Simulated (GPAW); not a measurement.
## GaN: optical spectrum from first principles

Wanted: where GaN starts to absorb, how strongly, and its refractive index.

Calculated with GPAW 26.7.0; DFT, LDA, plane-wave PAW (GPAW data sets), scalar-relativistic, RPA, optical limit.

### Step 1. Set-up

It takes space group F-43m (No. 216, cubic). The conventional cell has a = 4.507 Å, b = 4.507 Å, c = 4.507 Å, α = 90.00°, β = 90.00°, γ = 90.00°. Nearest to Ga lie 4 N at 1.95 Å. Nearest to N lie 4 Ga at 1.95 Å. Farther neighbours and most contacts between anions are not listed.

As a file:

```cif
data_structure
_symmetry_space_group_name_H-M 'P 1'
_symmetry_Int_Tables_number 1
_cell_length_a 3.1869
_cell_length_b 3.1869
_cell_length_c 3.1869
_cell_angle_alpha 60.000
_cell_angle_beta 60.000
_cell_angle_gamma 60.000
_cell_volume 22.89
loop_
_atom_site_label
_atom_site_type_symbol
_atom_site_fract_x
_atom_site_fract_y
_atom_site_fract_z
_atom_site_occupancy
Ga1 Ga 0.00000 0.00000 0.00000 1
N2 N 0.25000 0.25000 0.25000 1
```

### Step 2. Ground state

The self-consistent density comes first; it also tells whether there is a gap, which decides the occupations and the need for a Drude term.

This step: DFT, LDA, plane-wave PAW (GPAW data sets), scalar-relativistic, ground state (GPAW 26.7.0).

The input, gs.py:

```python
from ase import Atoms
from ase.dft.bandgap import bandgap
from gpaw import GPAW, PW, FermiDirac

atoms = Atoms(['Ga', 'N'],
              cell=[[0.000000000000, 2.253500607500, 2.253500607500],
                    [2.253500607500, 0.000000000000, 2.253500607500],
                    [2.253500607500, 2.253500607500, 0.000000000000]],
              scaled_positions=[[0.000000000000, 0.000000000000, 0.000000000000],
                                [0.250000000000, 0.250000000000, 0.250000000000]],
              pbc=[True, True, True])
atoms.calc = GPAW(mode=PW(500), xc='LDA', kpts={'size': (9, 9, 9), 'gamma': True},
                  occupations=FermiDirac(0.05), maxiter=150, txt='gs.txt')
print('energy (eV)', atoms.get_potential_energy())
print('Fermi level (eV)', atoms.calc.get_fermi_level())
print('valence electrons', atoms.calc.get_number_of_electrons())
print('gap (eV)', bandgap(atoms.calc, output=None)[0])
print('direct gap (eV)', bandgap(atoms.calc, direct=True, output=None)[0])
atoms.calc.write('gs.gpw')
```

Command:

```
$ OMP_NUM_THREADS=1 python gs.py
```

Numbers of over 12 decimals in the logs are rounded to 6 here.

The program printed:

```text
__  _  _
 | _ |_)|_||  |
 |__||  | ||/\| - 26.7.0

Versions:
  Python: 3.12.14
  ASE:    3.29.0
  Numpy:  2.5.5
  Scipy:  1.18.1
  Libxc:  7.0.0

Input parameters:
  mode=PW(ecut=500.0),
  kpts=MonkhorstPack(size=(9, 9, 9), gamma=True),
  maxiter=150,
  occupations=Occupations(name='fermi-dirac', width=0.05, fixmagmom=False),
  xc=XC(name='LDA')

Diagonalizing LCAO Hamiltonian
Converting LCAO to pw mode

           N
       Ga

Atoms  # Å, Bohr magnetons
|   | symbol |        x |        y |        z |    initial magnetic moments |
| 0 |     Ga | 0.000000 | 0.000000 | 0.000000 | ( 0.0000,  0.0000,  0.0000) |
| 1 |      N | 1.126750 | 1.126750 | 1.126750 | ( 0.0000,  0.0000,  0.0000) |

Unit cell  # Å
| periodic |        x |        y |        z |  lengths |    angles |
|      yes | 0.000000 | 2.253501 | 2.253501 | 3.186931 | 60.000000 |
|      yes | 2.253501 | 0.000000 | 2.253501 | 3.186931 | 60.000000 |
|      yes | 2.253501 | 2.253501 | 0.000000 | 3.186931 | 60.000000 |

Number of symmetries: 24
Symmetry operations  # r_c * U_cc + t_c -> r_c
|    | kind |            matrix            |
|  0 |  E   |  1, 0, 0,  0, 1, 0,  0, 0, 1 |
|  1 |  σ   |  1, 0, 0,  0, 0, 1,  0, 1, 0 |
|  2 |  σ   |  1, 0,-1,  0, 1,-1,  0, 0,-1 |
|  3 |  C3  |  1, 0,-1,  0, 0,-1,  0, 1,-1 |
|  4 |  C3  |  1,-1, 0,  0,-1, 1,  0,-1, 0 |
|  5 |  σ   |  1,-1, 0,  0,-1, 0,  0,-1, 1 |
|  6 |  σ   |  0, 1, 0,  1, 0, 0,  0, 0, 1 |
|  7 |  C3  |  0, 1, 0,  0, 0, 1,  1, 0, 0 |
|  8 |  C2  |  0, 1,-1,  1, 0,-1,  0, 0,-1 |
|  9 |  S4  |  0, 1,-1,  0, 0,-1,  1, 0,-1 |
| 10 |  C3  |  0, 0, 1,  1, 0, 0,  0, 1, 0 |
| 11 |  σ   |  0, 0, 1,  0, 1, 0,  1, 0, 0 |
| 12 |  S4  |  0, 0,-1,  1, 0,-1,  0, 1,-1 |
| 13 |  C3  |  0, 0,-1,  0, 1,-1,  1, 0,-1 |
| 14 |  S4  |  0,-1, 1,  1,-1, 0,  0,-1, 0 |
| 15 |  C2  |  0,-1, 1,  0,-1, 0,  1,-1, 0 |
| 16 |  C3  |  0,-1, 0,  1,-1, 0,  0,-1, 1 |
| 17 |  S4  |  0,-1, 0,  0,-1, 1,  1,-1, 0 |
| 18 |  S4  | -1, 1, 0, -1, 0, 1, -1, 0, 0 |
| 19 |  C3  | -1, 1, 0, -1, 0, 0, -1, 0, 1 |
| 20 |  C3  | -1, 0, 1, -1, 1, 0, -1, 0, 0 |
| 21 |  S4  | -1, 0, 1, -1, 0, 0, -1, 1, 0 |
| 22 |  σ   | -1, 0, 0, -1, 1, 0, -1, 0, 1 |
| 23 |  C2  | -1, 0, 0, -1, 0, 1, -1, 1, 0 |

BZ-sampling:
  Number of BZ points: 729
  Number of IBZ points: 35

  Monkhorst-Pack size: [9, 9, 9]
  Monkhorst-Pack shift: [0, 0, 0]

K-points  # in reciprocal-cell coordinates
|     |                                coordinates |     weight |
|   0 | (  0.00000000,   0.00000000,   0.00000000) | 0.00137174 |
|   1 | (  0.11111111,   0.11111111,   0.00000000) | 0.00823045 |
|   2 | (  0.11111111,   0.11111111,   0.11111111) | 0.01097394 |
|   3 | (  0.22222222,   0.11111111,   0.11111111) | 0.01646091 |
|   4 | (  0.22222222,   0.22222222,   0.00000000) | 0.00823045 |
|   5 | (  0.22222222,   0.22222222,   0.11111111) | 0.03292181 |
|   6 | (  0.22222222,   0.22222222,   0.22222222) | 0.01097394 |
|   7 | (  0.33333333,   0.22222222,   0.11111111) | 0.03292181 |
|   8 | (  0.33333333,   0.22222222,   0.22222222) | 0.03292181 |
|   9 | (  0.33333333,   0.33333333,  -0.33333333) | 0.01646091 |
| ... |                                            |            |
|  34 | (  0.44444444,   0.44444444,   0.44444444) | 0.01097394 |

Plane wave coefficients: 592
Cutoff: 500.0 eV

Spin-components: 1 (collinear spins)
Bands:           8
Projectors:      10
Spin-degeneracy: 2
Datatype:        complex128

Parallelization:
  kpt:    1
  domain: 1
  band:   1

Density:
  Valence electrons: 8.0
  Components: 1
  Grid points: [18 18 18]
  Charge: 0.0  # |e|

Potential:
  Grid points: [18 18 18]

species:
  Ga:
    name:    Gallium
    id:
    Z:       31.0
    valence: 3
    core:    28
    charge:  0.0  # [|e|]
    compensation charges:
      type: gauss
      rc: 0.37  # [Å]
      lmax: 2
    cutoffs:
      filter: 2.06  # [Å]
      core: 4.17  # [Å]
    projectors
    | kind |    occ | energy [eV] | rcut [Å] |
    |   4s |  2.000 |      -9.167 |    1.164 |
    |   4p |  1.000 |      -2.734 |    1.164 |
    |    s |        |      18.045 |    1.164 |
    |    p |        |      24.478 |    1.164 |
    |    d |        |       0.000 |    1.164 |

    Using partial waves for Ga as LCAO basis

  N:
    name:    Nitrogen
    id:
    Z:       7.0
    valence: 5
    core:    2
    charge:  0.0  # [|e|]
    compensation charges:
      type: gauss
      rc: 0.18  # [Å]
      lmax: 2
    cutoffs:
      filter: 1.11  # [Å]
      core: 0.96  # [Å]
    projectors
    | kind |    occ | energy [eV] | rcut [Å] |
    |   2s |  2.000 |     -18.420 |    0.603 |
    |   2p |  3.000 |      -7.237 |    0.529 |
    |    s |        |       8.791 |    0.603 |
    |    p |        |      19.974 |    0.529 |
    |    d |        |       0.000 |    0.577 |

    Using partial waves for N as LCAO basis

Reference energy: -54278.930546  # eV

eigensolver:
  PPCG
  Converge bands: occupied
  niter=2

density mixing:
  MSR1-Mixer
  Pratt-step length: 0.05
  Maximum mixing coefficient: 0.75
  Old densities: 10
  SVD Regularization: 0.005
  Good broyden scale: 1.0
  Trust region scale: 1.0
  Backstep threshold: 4.0
  History deletion threshold: 6.0
  Fourier metric: weight=20.0, sigma=0.015

occupation numbers:
  Fermi-Dirac:
    width: 0.0500  # eV

poisson solver:
  ecut: 4000.0  # eV

xc functional:
  name: None

convergence criteria:
- Maximum [total energy] change in last 3 cyles: 0.0005 eV / valence electron
- Maximum integral of absolute [dens]ity change: 0.0001 electrons / valence electron
- Maximum integral of absolute [eigenst]ate change: 4e-08 eV^2 / valence electron
maximum number of iterations: 150

SCF iterations
|iter     |      energy | eigst |  dens |
|iter:   1||  -14.846826 | -0.35 |       |
|iter:   2||  -14.429524 | -1.88 | -0.59 |
|iter:   3||  -13.270621 | -0.56 | -0.64 |
|iter:   4||  -13.254697 | -2.94 | -1.31 |
|iter:   5||  -13.249433 | -3.40 | -1.60 |
|iter:   6||  -13.249427 | -5.44 | -2.83 |
|iter:   7||  -13.249430c| -6.25 | -3.20 |
|iter:   8||  -13.249430c| -7.58c| -4.22c|

Converged in 8 steps
SCF loop duration: 3.770 s (0.471 s/step)
Energy contributions relative to reference atoms: (reference = -54278.930546)

Energy contributions:
  Kinetic:          30.024116
  Coulomb:         -25.769475
  Zero:             -0.004749
  External:          0.000000
  Xc:              -17.499321
  Entropy:          -0.000000
  Spinorbit:         0.000000
  ----------------------------
  Free energy:     -13.249430
  Extrapolated:    -13.249430

dipole moment: (-12.687971, -12.687971, -12.687971)  # |e|*Ang

Fermi level: 6.983
Eigenvalues  # (at kpt = [0.000, 0.000, 0.000])
| band index |      eig [eV] | occ [0-2] |
|          0 |        -9.781 |     2.000 |
|          1 |         6.089 |     2.000 |
|          2 |         6.089 |     2.000 |
|          3 |         6.089 |     2.000 |
|          4 |         7.832 |     0.000 |
|          5 |        16.254 |     0.000 |
|          6 |        16.254 |     0.000 |
|          7 |        16.254 |     0.000 |

Gap: 1.743 eV
Transition (v -> c):
  (s=0, k=0, n=3, [0.00, 0.00, 0.00]) -> (s=0, k=0, n=4, [0.00, 0.00, 0.00])
No difference between direct/indirect transitions

--- standard output ---
energy (eV) -13.249430
Fermi level (eV) 6.983383
valence electrons 8.0
gap (eV) 1.743179
direct gap (eV) 1.743179
```

Run time: 5.2 s. Hardware: 1 thread of Arm Neoverse V1, shared host; peak memory 0.12 GiB.

Numbers from this step:

```
energy                 : -13.25 eV
Fermi energy           : 6.983 eV
gap on the k-mesh      : 1.743 eV
direct gap on the mesh : 1.743 eV
electrons              : 8
```

There is a gap, 1.74 eV on this mesh (points off the mesh can give less), so no carriers' term is needed.

### Step 3. Bands for the response

The response needs many more empty bands than the density does.

This step: DFT, LDA, plane-wave PAW (GPAW data sets), scalar-relativistic, bands at fixed density (GPAW 26.7.0).

The input, nscf.py:

```python
from ase.dft.bandgap import bandgap
from gpaw import GPAW, FermiDirac

calc = GPAW('gs.gpw').fixed_density(kpts={'size': (13, 13, 13), 'gamma': True}, nbands=30, convergence={'bands': 24},
                                    occupations=FermiDirac(0.001), txt='nscf.txt')
print('gap (eV)', bandgap(calc, output=None)[0])
print('direct gap (eV)', bandgap(calc, direct=True, output=None)[0])
print('top band over the Fermi level (eV)', min(calc.get_eigenvalues(kpt=k)[23] for k in range(len(calc.get_ibz_k_points()))) - calc.get_fermi_level())
calc.write('full.gpw', mode='all')
```

Command:

```
$ OMP_NUM_THREADS=1 python nscf.py
```

The program printed:

```text
Diagonalizing LCAO Hamiltonian
Converting LCAO to pw mode
convergence criteria:
- Maximum integral of absolute [eigenst]ate change: 4e-08 eV^2 / valence electron
maximum number of iterations: 150

SCF iterations
|iter     |      energy | eigst |  dens |
|iter:   1||             | +3.40 |       |
|iter:   2||             | +1.58 |       |
|iter:   3||             | -0.69 |       |
|iter:   4||             | -2.16 |       |
|iter:   5||             | -3.71 |       |
|iter:   6||             | -4.92 |       |
|iter:   7||             | -6.37 |       |
|iter:   8||             | -7.41c|       |
SCF steps: 8
  __  _  _
 | _ |_)|_||  |
 |__||  | ||/\| - 26.7.0

Versions:
  Python: 3.12.14
  ASE:    3.29.0
  Numpy:  2.5.5
  Scipy:  1.18.1
  Libxc:  7.0.0

Input parameters:
  mode=PW(ecut=500.0),
  convergence={'bands': 24},
  gpts=array([18, 18, 18]),
  kpts=MonkhorstPack(size=(13, 13, 13), gamma=True),
  maxiter=150,
  nbands=30,
  occupations=Occupations(name='fermi-dirac', width=0.001, fixmagmom=False),
  parallel={},
  xc=XC(name='LDA')

--- standard output ---
gap (eV) 1.743179
direct gap (eV) 1.743179
top band over the Fermi level (eV) 39.451576
```

It took 30 s on 1 thread; peak memory 0.16 GiB.

(Part 1 of 2 ends here.)

[Machine, clock and banner lines and Python warnings are left out of the logs.]

[Logs are printed without paths, hosts, clocks, repeated set-up lines and the standing remarks that a program may print on its own settings, such as how far it seeks lower states.]

[Hosts, paths, dates, database ids (printed as entryN), source tags and the programs' standing remarks are cut or masked in the printed files.]
